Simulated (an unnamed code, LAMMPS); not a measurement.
# Glassy 68GeO2-29SrO-3Gd2O3 (mol %) (105 atoms) in motion, part 3 of 3

Aim: follow glassy 68GeO2-29SrO-3Gd2O3 (mol %) (105 atoms) for a short time with forces from DFT, then look at structure and electrons in the last frame.

unnamed code; Kohn-Sham DFT, PBE, PAW (set soft_2), plane waves.

The cell: 26 Ge, 11 Sr, 2 Gd and 66 O. The quench rate of 20 K/ps is many orders above laboratory rates. The network of bonds at the start is that of the classical potential that made the cell. Without a Hubbard term or exact exchange, open shells on Gd are likely too delocalised. Only the Γ point is sampled, in a cell whose shortest periodic width is 11 Å.

So far, density (g/cm³): step 4 (local order late in the run) 5.08.

### Step 5. Single point at the last frame (continued)

ELF in the ac plane at fractional y = 0.447, with atoms of Ge and Sr and Gd and O within 0.2 Å of it. It is the smooth field of the valence electrons, not physical close to the nuclei.

Ten even steps from '_' (0.00) to '@' (0.85), each cell a mean:
```
##%%##++::____________::%%@@@@@@@@--__..__::%%@@##%%@@**____==
@@@@@@%%++::........__::%%@@%%@@@@==______==@@**..++@@##....##
@@@@%%##++--::::....__..**@@@@@@++......__--%%@@##@@@@++__..##
**%%##++----::::..______..----::::++####--__--####**--..____--
..------::----==::..________..==%%@@@@@@%%--____....--==--..__
____....--**%%%%##==..______::##@@@@%%@@@@==____::**%%@@%%++..
______::**@@%%%%@@##--..____..==%%@@@@%%**::____==%%@@@@@@##--
______::##@@@@%%%%++::....____..--====::..______--##@@@@@@##--
______..==##%%##==::::++++==..______......______..--**##**==::
__________........--##@@@@%%==____--**####++..________________
________....____::##@@##%%%%++::::++%%@@@@%%==........________
______==##%%++....**@@@@@@##==::--++%%@@@@%%==::::::::..______
..__..**@@@@%%==__::**##**==..____--++****==::::..__..::::::::
**::__--####**::____..::::::..____::::::....::..____..--**##%%
@@++..__..::......______..----::::::....==****==::..::**%%%%@@
@@++..____..::----::....--++****--....**@@@@%%%%++::--%%##++%%
++::______..--------::::--**%%%%++....**@@####@@**..::##@@%%%%
====::______....::::::::::--++++--____--##@@@@@@**..__::------
%%@@##::__....::::::::::::....__________::==++==..______::##@@
--%%%%--::######++::::--====::______........____________==@@%%
%%@@##::**@@%%%%%%--::==****==..__--**####++::____::::..--%%@@
%%##--..##@@++**%%==..::====::__..**@@@@@@@@++____..--::..==##
::..__..++%%@@@@%%--____..........++@@@@@@%%--__........____..
......____--++++--..____--##%%%%==..==##**--::**%%##==..______
```
Columns run along a (11.1 Å), rows up along c (11.1 Å). Atoms in or near the plane, at fractional coordinates: Ge at (0.50, 0.44), Ge at (0.81, 0.43), Sr at (0.79, 0.93), Gd at (0.00, 0.17), O at (0.94, 0.35), O at (0.21, 0.11), O at (0.70, 0.31).

Mean Löwdin charges: Gd +0.93, Ge +1.45, O -0.80, Sr +1.78 e (they miss 0.65 % of the electrons, so they add up to more than the cell's charge). The cell holds a total moment of 4.7e-7 μB, from site moments of up to 6.7 μB that point both ways; no search proves this magnetic order the lowest. The largest share in the top eV of filled states is O p (97 % of the projected weight), and in the lowest eV of empty states Ge s (32 % of the projected weight).

A closer look about Ge18, which bears the longest force: 16 atoms, nearest first, numbered in the order of the input, with positions taken from that point.

```
atom      x      y      z  distance (Å)  bonds  Löwdin charge (e)  moment (μB)     Fx     Fy  Fz (eV/Å)
Ge18   0.00   0.00   0.00          0.00      4               1.45         0.00   4.83   0.05       3.11
 O58  -1.18  -0.38  -1.08          1.64      2              -0.70         0.00  -1.79  -1.69      -2.34
 O90  -0.31   1.65   0.50          1.75      3              -0.83         0.00   0.82   0.54       0.38
 O55   0.73  -1.00   1.33          1.82      3              -0.73         0.00  -0.68   1.66      -1.10
 O98   1.90   0.33  -0.81          2.09      3              -0.84         0.00  -2.08  -0.02       1.00
 O54  -1.76  -0.03   1.74          2.47      2              -0.73         0.00  -0.47   0.69       0.32
 Ge7  -1.02   1.57   2.27          2.94      5               1.45         0.00  -4.38   0.06      -0.68
Ge14  -2.69   0.53  -1.10          2.95      4               1.55         0.00  -1.29   0.45      -0.32
Sr31   1.49   2.85  -0.57          3.27      7               1.78         0.00   0.19  -0.09      -0.35
Gd39   1.30  -2.97   0.95          3.38      6               0.93         6.69  -0.32  -1.50       0.66
 O44   0.40   1.55   3.12          3.51      3              -0.77         0.00   4.34  -0.48       1.37
Ge22   2.41   0.27  -2.58          3.54      4               1.53         0.00   2.99   1.32       3.14
 O99  -2.83   2.13  -0.36          3.56      3              -0.79         0.00  -0.15   0.39       0.69
Sr29   2.71   0.02   2.32          3.57      6               1.79         0.00   0.20   0.56      -0.12
 O94   1.73  -2.95  -1.21          3.63      4              -0.84         0.00  -0.69  -0.09      -1.00
 O53   1.44  -0.91  -3.21          3.64      2              -0.72         0.00  -1.76  -1.88      -2.00
```

The column of bonds counts only the pairs O-Ge within 2.27 Å, O-Sr within 3.08 Å, O-Gd within 3.07 Å; other neighbours, such as metal atoms beside each other in a compound, aren't counted, and periodic images can show an atom twice.

### Step 6. Outcome

```json
{"mean temperature, second half": "793.7 K", "temperature swing, second half": "30.42 K", "free energy per atom": "-1969.5365 eV/atom", "pressure": "4.136 GPa", "r.m.s. force component": "1.184 eV/Å", "gap (highest filled to lowest empty level)": "1.324 eV", "wall time of the 2 DFT runs": "23 min"}
```

**Reading.** Over the second half of 61 fs the temperature averages 794 K, rising from about 753 to 809 K (means over the first and last quarter of that half). The run spans 0.06 ps, too short for its means to be equilibrium values. Counting bonds to Ge alone, not to Gd, 71 % of the oxygens join two of these atoms and 27 % one; 2 % join three. Between filled and empty levels lie 1.32 eV (at Γ alone); a semilocal functional tends to put such gaps too low. In a disordered cell it changes from sample to sample, and tail or defect levels can set it. The cell holds a total moment of 4.7e-7 μB, from site moments of up to 6.7 μB that point both ways; no search proves this magnetic order the lowest.

**Limits.** The run was spin polarised, started with 1 moments up and 1 down in a pattern of our own, ending at 0.0 μB in the cell; that starting order needn't be the real material's, and it bears on forces, charges and levels. The stress is far from hydrostatic: its diagonal is 1.9, 5.9, 4.6 GPa, compression counted positive. The pressure of 4.1 GPa is that of one thermal frame at a volume set beforehand, without the kinetic term.

Measured cost of this study's runs, whether or not they are used above (Sr11Gd2Ge26O66, 105 atoms), on shared hosts:

| program | run | level | k-mesh | cutoff | hardware | wall time |
| --- | --- | --- | --- | --- | --- | --- |
| unnamed code | dynamics of 61 steps | PBE, spin-polarised | 1×1×1 | 420 eV | 8 threads of Arm Neoverse V2 | 20 min |
| unnamed code | SCF and DOS | PBE, spin-polarised | 1×1×1 | 420 eV | 8 threads of Arm Neoverse V2 | 2.6 min |

[Logs are printed without paths, hosts, clocks, repeated set-up lines and the standing remarks that a program may print on its own settings, such as how far it seeks lower states.]

[Hosts, paths, dates, database ids (printed as entryN), source tags and the programs' standing remarks are cut or masked in the printed files.]
